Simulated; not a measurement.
## The alpha-In2Te3 ferroelectric layer monolayer between two gates

Aim: charge, voltage and capacitance of the alpha-In2Te3 ferroelectric layer monolayer in a field-effect set-up.

Main program and level: unnamed code; plane-wave DFT, PBE-D3(BJ), built-in PAW, in the first sound run; inputs show where later runs differ.

## Step 1: The starting structure

The cell holds 5 atoms: 3 Te and 2 In. Its edges and angles: a = 4.400 Å, b = 4.400 Å, c = 45.752 Å, α = 90.0°, β = 90.0°, γ = 120.0°. Vacuum lies along c.

## Step 2: Relaxing the slab

The starting cell is a guess, so the in-plane lattice and the atoms are relaxed first, with the slab cut off from its images along the normal.

input.yaml reads:

```yaml
crystal:
  lattice:
    - [4.4, 0.0, 0.0]
    - [-2.2, 3.8105117767, 0.0]
    - [0.0, 0.0, 45.7523847111]
  atoms:
    - { symbol: Te, position: [0.0, 0.0, 0.4196502569] }
    - { symbol: In, position: [0.3333333333, 0.6666666667, 0.4511199784] }
    - { symbol: Te, position: [0.3333333333, 0.6666666667, 0.5123189742] }
    - { symbol: In, position: [0.6666666667, 0.3333333333, 0.5530287628] }
    - { symbol: Te, position: [0.0, 0.0, 0.5803497431] }
  periodic: [true, true, false]
kpoints:
  mp_grid: { grid: [12, 12, 1] }
hamiltonian:
  xc: pbe
  dispersion: d3bj
scf:
  occupations: { method: fermi_dirac, width: 0.05 }
  convergence: { dr2_threshold: 1.0e-09 }
relax:
  f_tol: 0.004
  max_steps: 90
  cell: {}
output:
  write_potential: true
  write_density: true
  volumetric_format: npy
```

On the command line:

```
$ dft run input.yaml --threads 4 --pin off --max-ram 16384MiB --backend cpu --events-out ev --progress --plain --runs-dir out
```

Numbers of over 12 decimals in the logs are rounded to 6 here.

What it wrote:

```text
Warning: relax.cell: scf.convergence.dr2_threshold = 1e-9 eV is looser than the 1.66054889835e-10 eV advised for a relaxation that steers and ends on the stress (1e-10 eV for each atom of the cell: 5, times the square of relax.cell.stress_2d_tol = 0.05 N/m over 17.4 Å (the atoms' height at the walk's start and 5 Å past either face), 2.881e-2 GPa, over a crystal's default 0.05). What an SCF threshold leaves in a stress goes as its square root, and in the free energy as the threshold itself, and one threshold admits the most on a small cell: [figures from the program's tests cut] Set scf.convergence.dr2_threshold to 1.66054889835e-10 eV or tighter. [rest of the remark cut]
Engine: dft, x86_64-unknown-linux-gnu
Pseudopotentials: kind: paw
Pseudopotential: Te, paw, valence charge 16, recommended cutoff 420 eV (normal), Te.paw
Pseudopotential: In, paw, valence charge 13, recommended cutoff 420 eV (normal), In.paw
Functional definition: PBE
  parameter kappa = 0.804
  parameter beta = 0.066725
  exchange = pbe_x(kappa = kappa, mu = beta*pi^2/3)
  correlation = pbe_c(beta = beta)
Crystal: 5 atoms, lattice volume = 767.096 Å³
Basis set: ecut = 420 eV, 15135 PW (Γ), exchange–correlation on 60×60×640 points (8 copies of the dense FFT grid, shifted against one another)
Bands: 45, of which v1, the nominal top of the filled ones, is band 37 counted from 1 (36 counted from 0)
Symmetry: 6 space group operations
Space group: P3m1 (ITA 156), of the structure as read, at distance tolerance 9.2e-5 Å
k-points: 19 of 144 (time reversal used)
Non-local potential: Te, projectors of the file, l = 0: 2, l = 1: 2, l = 2: 2, l = 3: 2
Non-local potential: In, projectors of the file, l = 0: 2, l = 1: 2, l = 2: 2, l = 3: 2
PAW form: soft (Blöchl's): semilocal exchange-correlation on the pseudo side does not see the compensation charge
PAW one-centre angular grid: Te, 590 points (default); XC on 64 Gauss nodes
PAW one-centre angular grid: In, 590 points (default); XC on 64 Gauss nodes
Initial density: superposition of atomic densities (neutral atoms: chi_scale 0, normalization atom), corrected by the library's trained network
Initial wavefunctions: pseudopotential atomic-orbital guess
Functional: x = pbe(κ = 0.804, μ = 0.219515), c = pbe(β = 0.066725)
SCF iter   1: F=—  HF=-32138.142026 eV  |F-HF|=—  |Δ(HF+E_count)|=         —  Δρ=8.70e-4  dr2=6.58e-2  ethr=1.77e-3  ⟨swp⟩=13.3  Hψ=5094  notcnv=0  defer=22
preconditioner: auto → Resta (q_TF=auto, 1.848 Å⁻¹)  ε∞=1.5  [insulator: Δε(μ)=0.755 eV  Ē_g=12.727 eV  σ=0.050 eV  W_gap=1.00  n_scr=104 (ndim 8)  ℏωp=8.9 eV  f_vac=0.752  D(μ)=0.00/eV (n_scr^D=0)  ε∞_Penn≈1.5  vacuum switching on, ρ_ref=1.2e-2 e/Å³]
SCF iter   2: F=—  HF=-32138.176963 eV  |F-HF|=—  |Δ(HF+E_count)|=   3.49e-2  Δρ=1.62e-3  dr2=6.50e-1  ethr=8.89e-5  ⟨swp⟩=5.7  Hψ=2096  notcnv=0  defer=33
SCF iter   3: F=—  HF=-32138.133872 eV  |F-HF|=—  |Δ(HF+E_count)|=   4.31e-2  Δρ=4.46e-4  dr2=3.23e-2  ethr=8.89e-5  ⟨swp⟩=4.9  Hψ=1716  notcnv=0  defer=41
SCF iter   4: F=—  HF=-32138.131712 eV  |F-HF|=—  |Δ(HF+E_count)|=   2.16e-3  Δρ=2.32e-4  dr2=1.24e-3  ethr=4.36e-5  ⟨swp⟩=2.3  Hψ=1051  notcnv=0  defer=39
SCF iter   5: F=—  HF=-32138.131828 eV  |F-HF|=—  |Δ(HF+E_count)|=   1.16e-4  Δρ=1.07e-4  dr2=1.16e-4  ethr=1.67e-6  ⟨swp⟩=3.1  Hψ=1282  notcnv=0  defer=39
SCF iter   6: F=—  HF=-32138.131915 eV  |F-HF|=—  |Δ(HF+E_count)|=   8.69e-5  Δρ=3.97e-5  dr2=2.33e-5  ethr=1.56e-7  ⟨swp⟩=2.9  Hψ=1568  notcnv=0  defer=39
SCF iter   7: F=—  HF=-32138.131927 eV  |F-HF|=—  |Δ(HF+E_count)|=   1.24e-5  Δρ=1.35e-5  dr2=2.28e-6  ethr=3.15e-8  ⟨swp⟩=2.6  Hψ=1366  notcnv=0  defer=39
SCF iter   8: F=—  HF=-32138.132029 eV  |F-HF|=—  |Δ(HF+E_count)|=   1.01e-4  Δρ=4.55e-6  dr2=2.88e-7  ethr=3.08e-9  ⟨swp⟩=2.9  Hψ=1596  notcnv=0  defer=39
SCF iter   9: F=—  HF=-32138.132029 eV  |F-HF|=—  |Δ(HF+E_count)|=   1.95e-7  Δρ=1.97e-6  dr2=3.93e-8  ethr=3.89e-10  ⟨swp⟩=3.1  Hψ=1726  notcnv=0  defer=39
SCF iter  10: F=—  HF=-32138.132029 eV  |F-HF|=—  |Δ(HF+E_count)|=   9.95e-8  Δρ=5.89e-7  dr2=3.16e-9  ethr=5.31e-11  ⟨swp⟩=3.7  Hψ=1845  notcnv=0  defer=39
SCF iter  11: F=-32138.132029 eV  HF=-32138.132029 eV  |F-HF|=8.73e-10  |Δ(HF+E_count)|=   8.02e-9  Δρ=1.71e-7  dr2=7.53e-10  ethr=1.35e-12  ⟨swp⟩=11.1  Hψ=5695  notcnv=0
SCF 1 converged in 11 iterations: F = -32138.132029 eV  dr2 = 7.53e-10
  greatest PAW one-centre occupation: 0.998 electrons in one spin orbital (limit 2), on the Te atom at site 2 (counted from 0), in its partial waves of l = 2
relax step   1: F+E_penalty+E_count = -32138.13202894 eV  Δ(F+E_penalty+E_count) = +0.000e0 eV  max|allowed force component| = 1.133e0 eV/Å  Δτ_max = 0.0000 Å  P = -0.642 N/m  Ω = 767.096 Å³  fix = [c, alpha, beta]  reactions: c -0.000 N/m  (11 SCF iters, accepted)
Crystal: 5 atoms, lattice volume = 758.779 Å³
Basis set: ecut = 420 eV, 14955 PW (Γ), exchange–correlation on 60×60×640 points (8 copies of the dense FFT grid, shifted against one another)
Initial density: handed on by an earlier stage of this run
Initial wavefunctions: those handed on with the density
iter 1 solved again at ethr=8.98e-4 eV; its pass at ethr=3.10e-3 eV (dr2=6.65e-1 eV) is discarded
SCF iter   1: F=—  HF=-32138.292638 eV  |F-HF|=—  |Δ(HF+E_count)|=         —  Δρ=3.55e-3  dr2=6.70e-1  ethr=8.98e-4  ⟨swp⟩=2.4  Hψ=4889  notcnv=0
preconditioner: auto → Resta (q_TF=auto, 1.851 Å⁻¹)  ε∞=1.5  [insulator: Δε(μ)=0.673 eV  Ē_g=12.728 eV  σ=0.050 eV  W_gap=1.00  n_scr=92 (ndim 8)  ℏωp=8.9 eV  f_vac=0.751  D(μ)=0.01/eV (n_scr^D=0)  ε∞_Penn≈1.5  vacuum switching on, ρ_ref=1.2e-2 e/Å³]
SCF iter   2: F=—  HF=-32139.174714 eV  |F-HF|=—  |Δ(HF+E_count)|=   8.82e-1  Δρ=1.07e-2  dr2=4.25e1  ethr=8.98e-4  ⟨swp⟩=5.6  Hψ=2524  notcnv=0  defer=43  recentre
preconditioner: auto → LDOS  [metal: Δε(μ)=0.043 eV  Ē_g=12.451 eV  σ=0.050 eV  W_gap=0.21  n_scr=92 (ndim 8)  ℏωp=8.9 eV  f_vac=0.751  D(μ)=4.30/eV (n_scr^D=14)  β→1.0]
SCF iter   3: F=—  HF=-32138.270803 eV  |F-HF|=—  |Δ(HF+E_count)|=   9.04e-1  Δρ=2.92e-3  dr2=5.07e-1  ethr=8.98e-4  ⟨swp⟩=5.7  Hψ=1653  notcnv=0  defer=34
SCF iter   4: F=—  HF=-32138.235280 eV  |F-HF|=—  |Δ(HF+E_count)|=   3.55e-2  Δρ=2.30e-3  dr2=1.55e-1  ethr=6.85e-4  ⟨swp⟩=3.3  Hψ=1242  notcnv=0  defer=43
SCF iter   5: F=—  HF=-32138.213592 eV  |F-HF|=—  |Δ(HF+E_count)|=   2.17e-2  Δρ=8.39e-4  dr2=3.13e-2  ethr=2.10e-4  ⟨swp⟩=4.7  Hψ=1416  notcnv=0  defer=46
SCF iter   6: F=—  HF=-32138.214885 eV  |F-HF|=—  |Δ(HF+E_count)|=   1.29e-3  Δρ=4.49e-4  dr2=5.83e-2  ethr=4.24e-5  ⟨swp⟩=3.6  Hψ=1523  notcnv=0  defer=33
[...]
SCF iter   9: F=—  HF=-32138.294531 eV  |F-HF|=—  |Δ(HF+E_count)|=   1.79e-8  Δρ=1.62e-6  dr2=3.97e-8  ethr=1.27e-9  ⟨swp⟩=2.3  Hψ=1104  notcnv=0  defer=41
SCF iter  10: F=—  HF=-32138.294531 eV  |F-HF|=—  |Δ(HF+E_count)|=   1.40e-8  Δρ=5.23e-7  dr2=2.84e-9  ethr=5.36e-11  ⟨swp⟩=3.1  Hψ=1641  notcnv=0  defer=41
SCF iter  11: F=-32138.294531 eV  HF=-32138.294531 eV  |F-HF|=3.46e-10  |Δ(HF+E_count)|=   1.18e-9  Δρ=1.60e-7  dr2=1.80e-10  ethr=1.35e-12  ⟨swp⟩=10.9  Hψ=5672  notcnv=0
SCF 3 converged in 11 iterations: F = -32138.294531 eV  dr2 = 1.80e-10
relax step   3: F+E_penalty+E_count = -32138.29453065 eV  Δ(F+E_penalty+E_count) = -8.387e-2 eV  max|allowed force component| = 5.749e-2 eV/Å  Δτ_max = 0.1089 Å  P = -0.634 N/m  Ω = 754.720 Å³  energy of the carried Pulay correction = +5.324e-4 eV  fix = [c, alpha, beta]  reactions: c -0.000 N/m  (11 SCF iters, accepted)
[...]
relax step   4: F+E_penalty+E_count = -32138.29934921 eV  Δ(F+E_penalty+E_count) = -4.819e-3 eV  max|allowed force component| = 3.354e-2 eV/Å  Δτ_max = 0.0208 Å  P = -0.282 N/m  Ω = 747.162 Å³  energy of the carried Pulay correction = +8.647e-4 eV  fix = [c, alpha, beta]  reactions: c -0.000 N/m  (10 SCF iters, accepted)
[...]
relax step   5: F+E_penalty+E_count = -32138.30055202 eV  Δ(F+E_penalty+E_count) = -1.203e-3 eV  max|allowed force component| = 9.362e-3 eV/Å  Δτ_max = 0.0032 Å  P = +0.014 N/m  Ω = 742.337 Å³  energy of the carried Pulay correction = +1.080e-3 eV  fix = [c, alpha, beta]  reactions: c +0.000 N/m  (9 SCF iters, accepted)
[...]
relax step   6: F+E_penalty+E_count = -32138.30055725 eV  Δ(F+E_penalty+E_count) = -5.227e-6 eV  max|allowed force component| = 4.519e-3 eV/Å  Δτ_max = 0.0015 Å  P = +0.003 N/m  Ω = 742.390 Å³  energy of the carried Pulay correction = +1.077e-3 eV  fix = [c, alpha, beta]  reactions: c +0.000 N/m  (7 SCF iters, accepted)
[...]
relax step   7: F+E_penalty+E_count = -32138.30055779 eV  Δ(F+E_penalty+E_count) = -5.373e-7 eV  max|allowed force component| = 3.992e-4 eV/Å  Δτ_max = 0.0003 Å  P = +0.001 N/m  Ω = 742.402 Å³  energy of the carried Pulay correction = +1.077e-3 eV  fix = [c, alpha, beta]  reactions: c +0.000 N/m  (6 SCF iters, accepted)
Initial wavefunctions: pseudopotential atomic-orbital guess (no wavefunctions were taken with the density)
iter 1 solved again at ethr=1.39e-6 eV; its pass at ethr=3.10e-3 eV (dr2=1.03e-3 eV) is discarded
SCF iter   1: F=—  HF=-32138.299377 eV  |F-HF|=—  |Δ(HF+E_count)|=         —  Δρ=2.15e-5  dr2=6.47e-7  ethr=1.39e-6  ⟨swp⟩=4.7  Hψ=8037  notcnv=0
eigensolver tolerance schedule: the retry pair's looser diagonalisation over-reported the residual by 1592.24 of it (diagonalisation noise at 2.52 of the residual, at the tolerance the schedule requests for it); recorded, not acted on — ethr = c·dr2/N_el stays at c = 1.0e-1
preconditioner: auto → Resta (q_TF=auto, 1.858 Å⁻¹)  ε∞=1.5  [insulator: Δε(μ)=0.717 eV  Ē_g=12.780 eV  σ=0.050 eV  W_gap=1.00  n_scr=92 (ndim 8)  ℏωp=9.0 eV  f_vac=0.751  D(μ)=0.00/eV (n_scr^D=0)  ε∞_Penn≈1.5  vacuum switching on, ρ_ref=1.2e-2 e/Å³]
SCF iter   2: F=—  HF=-32138.299489 eV  |F-HF|=—  |Δ(HF+E_count)|=   1.13e-4  Δρ=9.92e-6  dr2=1.81e-7  ethr=8.74e-10  ⟨swp⟩=4.3  Hψ=2692  notcnv=0
SCF iter   3: F=—  HF=-32138.299489 eV  |F-HF|=—  |Δ(HF+E_count)|=   2.32e-7  Δρ=3.57e-6  dr2=5.42e-7  ethr=2.45e-10  ⟨swp⟩=3.4  Hψ=1646  notcnv=0
SCF iter   4: F=—  HF=-32138.299489 eV  |F-HF|=—  |Δ(HF+E_count)|=   5.50e-8  Δρ=2.83e-6  dr2=1.20e-6  ethr=2.45e-10  ⟨swp⟩=2.3  Hψ=1267  notcnv=0
SCF iter   5: F=—  HF=-32138.299489 eV  |F-HF|=—  |Δ(HF+E_count)|=   7.39e-8  Δρ=9.89e-7  dr2=3.04e-8  ethr=2.45e-10  ⟨swp⟩=2.2  Hψ=1001  notcnv=0
SCF iter   6: F=—  HF=-32138.299489 eV  |F-HF|=—  |Δ(HF+E_count)|=   2.69e-9  Δρ=3.84e-7  dr2=1.17e-9  ethr=4.11e-11  ⟨swp⟩=2.3  Hψ=1209  notcnv=0
SCF iter   7: F=-32138.299489 eV  HF=-32138.299489 eV  |F-HF|=5.09e-11  |Δ(HF+E_count)|=  2.84e-10  Δρ=1.62e-7  dr2=2.25e-10  ethr=1.35e-12  ⟨swp⟩=13.9  Hψ=6171  notcnv=0
SCF 8 converged in 7 iterations: F = -32138.299489 eV  dr2 = 2.25e-10
relax step   8: F+E_penalty+E_count = -32138.29948942 eV  Δ(F+E_penalty+E_count) = +1.068e-3 eV  max|allowed force component| = 4.546e-4 eV/Å  Δτ_max = 0.0000 Å  P = -0.001 N/m  Ω = 742.402 Å³  fix = [c, alpha, beta]  reactions: c -0.000 N/m  stress off target by 6.55e-4 N/m on what of the cell is left free  SCF on the basis re-selected at this cell (its energy is not comparable with the rows above)  (7 SCF iters)
basis re-selected at this cell: Δ(F+E_penalty+E_count) = +1.068e-3 eV, ΔP = -0.001 N/m vs the last step (what re-selecting the basis moved, of the pressure what is left beyond the Pulay correction that the steps carried, after the strain that the cell walked since its last selection, with what the two solves' SCF thresholds leave and, on support functions, any second-order correction that the steps lacked; it is no m [...]
SCF converged after 7 iterations
Free energy (F): -32138.299489 eV
Harris-Foulkes:  -32138.299489 eV  (|F-HF|=5.09e-11)
Internal energy: -32138.299432 eV  (E = F + TS)
E sigma→0 (E₀):  -32138.299461 eV
Entropy (-TS):   -0.000058 eV (-0.012 meV/atom)
Fermi energy:    -4.622461 eV
--- Per-component energies (eV) ---
  E_band       = -1859.647592
  E_kinetic    = 1026.400984
  E_local      = -256793.773001  (includes V_loc(G=0)·N_el)
  E_nonlocal   = -195.007244
  E_hartree    = 128180.764663
  E_xc         = -801.683326
  E_vxc        = -508.629569  (∫ρ·V_xc dr)
  E_paw        = -22299.093352  (= ΣΔE_a)
  E_vpaw       = -1750.169366  (= ΣTr[D̂ρ^β])
  E_aug_tail   = -0.000520  (compensation charges beyond the density's cutoff)
  E_ewald      = 118745.504083
  E_disp       = -1.411719  (pairwise vdW)
  E_smearing   = -0.000058  (= −TS)
  E_closure    = -0.000000  (closes the sum)
  Σ components = -32138.299489   (vs F -32138.299489, Δ=0.00e0)
--- Forces (eV/Å), atoms counted from 1 ---
  atom   1  Te    -0.00000000     0.00000000    -0.00000942
  atom   2  In     0.00000000    -0.00000000     0.00024620
  atom   3  Te    -0.00000000     0.00000000    -0.00045420
  atom   4  In     0.00000000    -0.00000000     0.00001553
  atom   5  Te     0.00000000    -0.00000000     0.00020409
  max |Σ_I F_I| component: 2.20e-6 eV/Å
--- 2D stress c σ (N/m, compression-positive) ---
       -0.000655      -0.000000      -0.000000
       -0.000000      -0.000655      -0.000000
       -0.000000      -0.000000      -0.000000
  P = ½ c Tr σ = -0.0007 N/m
--- Band table (eV; the first three rows and the last of 19) ---
  k-point 0: bands = [... 33 lower, -5.3817, -5.3817, -5.1394, -5.1394, -4.2993, -3.4906, -2.0191, -1.4097, ... 4 higher]
  k-point 1: bands = [... 33 lower, -5.8437, -5.5943, -5.3729, -5.0491, -3.9571, -3.1600, -1.7727, -1.6301, ... 4 higher]
  k-point 2: bands = [... 33 lower, -6.1906, -5.9446, -5.8138, -5.0160, -3.6219, -2.9349, -2.0622, -1.3133, ... 4 higher]
  k-point 18: bands = [... 33 lower, -7.4138, -7.1056, -6.7075, -5.5200, -3.5422, -3.3618, -1.8420, -1.0241, ... 4 higher]
  the weakly bound empty levels are not read free of the cell's end (no_gap_told)
--- Relaxed structure (7 steps of the walk, 7 accepted, 1 SCFs on fresh bases) ---
  F+E_penalty+E_count = -32138.29948942 eV   max|allowed force component| = 4.546e-4 eV/Å   (the final SCF, on the basis selected at the relaxed cell)
  cell:  # Å, volume = 742.4018 Å³
    - [4.328599, 0, 0]
    - [-2.164299, 3.748676, 0]
    - [0, 0, 45.7523847111]
  atoms:
    - { symbol: Te, position: [-1.3656691358207148e-17, -3.330669073907782e-17, 0.421140] }
    - { symbol: In, position: [0.333333, 0.666667, 0.451369] }
    - { symbol: Te, position: [0.333333, 0.666667, 0.511129] }
    - { symbol: In, position: [0.666667, 0.333333, 0.550189] }
    - { symbol: Te, position: [-1.3039732923639401e-17, -3.330669073907782e-17, 0.582641] }
```

It took 75 s on 4 threads of AMD EPYC 9R14 (Zen 4), shared host; peak memory 1.4 GiB; 4.8 min of CPU time.

The steps of the relaxation:

| step | energy less that of the first step (eV) | largest force component (eV/Å) | volume (Å³) |
| --- | --- | --- | --- |
| 1 | 0.0000 | 1.1332 | 767.10 |
| 2 | -0.0786 | 0.8430 | 758.78 |
| 3 | -0.1625 | 0.0575 | 754.72 |
| 4 | -0.1673 | 0.0335 | 747.16 |
| 5 | -0.1685 | 0.0094 | 742.34 |
| 6 | -0.1685 | 0.0045 | 742.39 |
| 7 | -0.1685 | 0.0004 | 742.40 |
| 8* | -0.1675 | 0.0005 | 742.40 |

Relaxation steps marked * repeat the geometry before them on a plane-wave basis chosen anew for their cell, so energy and pressure can jump there.

Forces are held to the 6 operations that the run works with; a distortion that breaks them can't arise in this run.

| cell as run | before | after | change |
| --- | --- | --- | --- |
| a (Å) | 4.400 | 4.329 | -1.6 % |
| b (Å) | 4.400 | 4.329 | -1.6 % |

The atoms that moved most (Å, along periodic axes as changes of fractional coordinates times the final cell, across vacuum about the mean position):

| atom | dx | dy | dz | length |
| --- | --- | --- | --- | --- |
| In4 | 0.000 | 0.000 | -0.130 | 0.130 |
| Te5 | 0.000 | 0.000 | 0.105 | 0.105 |
| Te1 | 0.000 | 0.000 | 0.068 | 0.068 |
| Te3 | 0.000 | 0.000 | -0.054 | 0.054 |
| In2 | 0.000 | 0.000 | 0.011 | 0.011 |

The relaxed structure:

```cif
data_structure
_symmetry_space_group_name_H-M 'P 1'
_symmetry_Int_Tables_number 1
_cell_length_a 4.3286
_cell_length_b 4.3286
_cell_length_c 45.7524
_cell_angle_alpha 90.000
_cell_angle_beta 90.000
_cell_angle_gamma 120.000
_cell_volume 742.40
loop_
_atom_site_label
_atom_site_type_symbol
_atom_site_fract_x
_atom_site_fract_y
_atom_site_fract_z
_atom_site_occupancy
Te1 Te 0.00000 0.00000 0.42114 1
In2 In 0.33333 0.66667 0.45137 1
Te3 Te 0.33333 0.66667 0.51113 1
In4 In 0.66667 0.33333 0.55019 1
Te5 Te 0.00000 0.00000 0.58264 1
```

The lattice constant a goes from 4.400 to 4.329 Å.

(Continued in part 2 of 4.)

[Logs are printed without paths, hosts, clocks, repeated set-up lines and the standing remarks that a program may print on its own settings, such as how far it seeks lower states.]

[Hosts, paths, dates, database ids (printed as entryN), source tags and the programs' standing remarks are cut or masked in the printed files.]

[Maps of the electrostatic potential energy from the program leave out the sawtooth potential of an applied field or a dipole correction, so their vacuum need not be flat; planar profiles and work functions include it.]
